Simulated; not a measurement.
# Decay constant and tunnelling in hypothetical CsK₂IO along [001] when the gap moves from PBE to r²SCAN

Tunnelling through an insulating film depends exponentially on the decay constant of the states in its gap. Anyone who replaces a calculated gap by a better one must therefore know how the decay constant goes with it. The case here is CsK₂IO, a hypothetical tetragonal compound derived from cubic K₃IO by putting Cs on one of the three K sites. Its geometry was relaxed and is the same in both calculations, but its stability was not tested, so it serves only as a test of the model. The first attempt below contains an error in the effective mass, which is found and corrected further on.

## Two bands and the loop between them

Let a conduction band with edge $E_c$ and a valence band with edge $E_v$ be coupled by a momentum matrix element $P$ along the film normal. With all other bands and the free-electron term dropped, and with zero parallel momentum,

$$(E-E_c)(E-E_v)=\left(\frac{\hbar P k}{m_0}\right)^2\equiv (Ak)^2 .$$

Inside the gap the left side is negative, so $k=i\kappa$. The decay constant is largest at mid-gap, where

$$\kappa_{\max}=\frac{E_g}{2A}.$$

| quantity | symbol | value | unit | origin |
| --- | --- | --- | --- | --- |
| gap before | $E_{g,1}$ | 0.5001 | eV | computed [1] |
| largest decay constant before (vertex of the loop) | $\kappa_1$ | 0.1021 | 1/Å | computed [1] |
| gap after | $E_{g,2}$ | 0.8932 | eV | computed [2] |
| film thickness | $d$ | 10 | Å | chosen condition |
| computed largest decay constant after | $\kappa_2$ | 0.1493 | 1/Å | computed [2] |

[1] Computed: unnamed code, PBE DFT, plane waves, PAW files; complex bands by layer matching along the plane's normal.

[2] Computed: unnamed code, r2SCAN DFT, plane waves, PAW files; complex bands by layer matching along the plane's normal.

Constants: $\hbar^2/2m_0$ = 3.81 eV Å².

The computed $\kappa_2$ is kept for the test at the end. The gap grows by the ratio

$$r=\frac{E_{g,2}}{E_{g,1}}=\frac{0.8932}{0.5001}=1.786 ,$$

and the PBE loop implies the coupling

$$A=\frac{E_{g,1}}{2\kappa_1}=\frac{0.5001\ \text{eV}}{2\times0.1021\ \text{Å}^{-1}}=2.45\ \text{eV Å}.$$

## The mass, first attempt

Mid-gap lies $E_g/2$ below the conduction edge. Setting this depth equal to $\hbar^2\kappa_1^2/2m$ gives

$$\frac{m}{m_0}=\frac{2(\hbar^2/2m_0)\kappa_1^2}{E_{g,1}}=\frac{2\times3.81\times0.1021^2}{0.5001}=0.159 .$$

The mass can be checked against the curvature at the band edge. Close to $E_c$ the factor $E-E_v$ is nearly $E_g$, so

$$E-E_c\approx\frac{A^2k^2}{E_g},\qquad m=\frac{\hbar^2E_g}{2A^2}.$$

Inserting $A=E_g/2\kappa_{\max}$ gives $m/m_0=4(\hbar^2/2m_0)\kappa_{\max}^2/E_g$. The prefactor is 4, not 2, so the first mass is half of what the edge curvature shows.

## The fault and its repair

The parabola holds only near the edge. Written with the edge mass, the two-band equation reads

$$\kappa^2=\frac{2m}{\hbar^2}(E_c-E)\,\frac{E-E_v}{E_g}.$$

The last factor is 1 at the conduction edge but 1/2 at mid-gap: the valence band has halved $\kappa^2$ there. The edge mass that the two-band loop implies is therefore

$$\frac{m}{m_0}=\frac{4\times3.81\times0.1021^2}{0.5001}=0.318 ,$$

and the top of the loop takes Franz's form, $\kappa_{\max}=\sqrt{mE_g/2}/\hbar$.

## Two ways to follow the gap

If the coupling $A$ stays fixed, the mass grows with the gap and $\kappa_{\max}\propto E_g$:

$$\kappa_2^{(A)}=\kappa_1 r=0.1021\times1.786=0.1824\ \text{Å}^{-1}.$$

If the mass stays fixed, because the curvature comes from other states, $\kappa_{\max}\propto\sqrt{E_g}$:

$$\kappa_2^{(m)}=\kappa_1\sqrt r=0.1021\times\sqrt{1.786}=0.1364\ \text{Å}^{-1}.$$

With the transmission taken as $\exp(-2\kappa d)$ times an unchanged prefactor, it changes at the top of the loop by

$$f^{(A)}=\exp[-2(0.1824-0.1021)\times10]=0.201,$$

$$f^{(m)}=\exp[-2(0.1364-0.1021)\times10]=0.504 .$$

The two computed loops themselves follow $\kappa\propto E_g^{\,n}$ with

$$n=\frac{\ln(\kappa_2/\kappa_1)}{\ln r}=\frac{\ln(0.1493/0.1021)}{\ln1.786}=0.66 .$$

| quantity | by hand | reference | unit | hand value less reference |
| --- | --- | --- | --- | --- |
| largest decay constant after, fixed coupling | 0.1824 | 0.1493 (a) | 1/Å | +0.0331 (+22 %) |
| largest decay constant after, fixed mass | 0.1364 | 0.1493 (a) | 1/Å | −0.013 (−8.6 %) |
| change of the transmission, fixed coupling | 0.201 | 0.389 (a) | – | −0.188 (−48 %) |

(a) Full calculation, as in [2].

## What the comparison shows

The decay constant follows the gap with a power of about two thirds, between the two limits. Fixed mass comes closer, 8.6 % too low; fixed coupling is 22 % too high. For the 10 Å film the computed decay constants reduce the transmission to 0.389 of its PBE value.

That reference is the same exponential with the computed $\kappa_2$ put in, not a transport calculation, so it tests the decay constants alone. The film is only between one and one and a half decay lengths $1/\kappa$ thick, and reflections at its two faces, which depend on the contacts, would alter the factor.

One cause of the intermediate power can be argued from remote bands. Suppose they add terms in $k^2$ to the two band energies, and let $\beta k^2$ be the amount by which these widen the separation of the bands. The two solutions then meet where

$$E_g=2A\kappa_{\max}+\beta\kappa_{\max}^2 .$$

For positive $\beta$, and with $A$ and $\beta$ taken as the same for both functionals, this gives a power between 1 and 1/2. The full calculations bear out the sign: with both functionals the valence and conduction bands move apart with real $k$ faster than the two-band formula fitted to the same loop allows. The free-electron term is the same for both bands and cancels from $\beta$; it shifts the energy of the vertex, not its $\kappa$.

A mismatch between the loop and the gap is not the cause: in both full calculations the loop joins the valence maximum to the conduction minimum.

The result holds for the vertex at zero parallel momentum. At a fixed depth below the conduction edge, or at another parallel wavevector, $\kappa$ may respond differently.

## The input that limits the accuracy

The limiting input is the gap. Both functionals are semilocal and give gaps that are too small, and spin–orbit coupling, left out here, can move the band edges in a compound of Cs and I. A small relative change of the gap changes $\kappa$ by $n$ times as much, and the logarithm of the transmission by $-2\kappa d\,n$ times as much, which is about $-2$ for this film at the r²SCAN gap.

If the true gap were half as large again as the r²SCAN one, the power found here would raise $\kappa$ by about 30 % and cut the transmission to roughly 0.4 of its r²SCAN value. The limiting powers 1/2 and 1 would give roughly 0.5 and 0.2.

Wall times in the study that this comes from, which may hold more runs than are used here (CsK2IO, 5 atoms, k-mesh 4×4×4), all on 2 threads of Intel Xeon Platinum 8488C (Sapphire Rapids), shared host:

| run | level | cutoff | wall time |
| --- | --- | --- | --- |
| cell relaxation | PBE | 420 eV | 17 s |
| SCF and bands | PBE | 420 eV | 7.7 s |
| SCF and transmission | PBE | 420 eV | 24 s |
| SCF and bands | r2SCAN | 500 eV | 13 s |
| SCF and transmission | r2SCAN | 500 eV | 35 s |
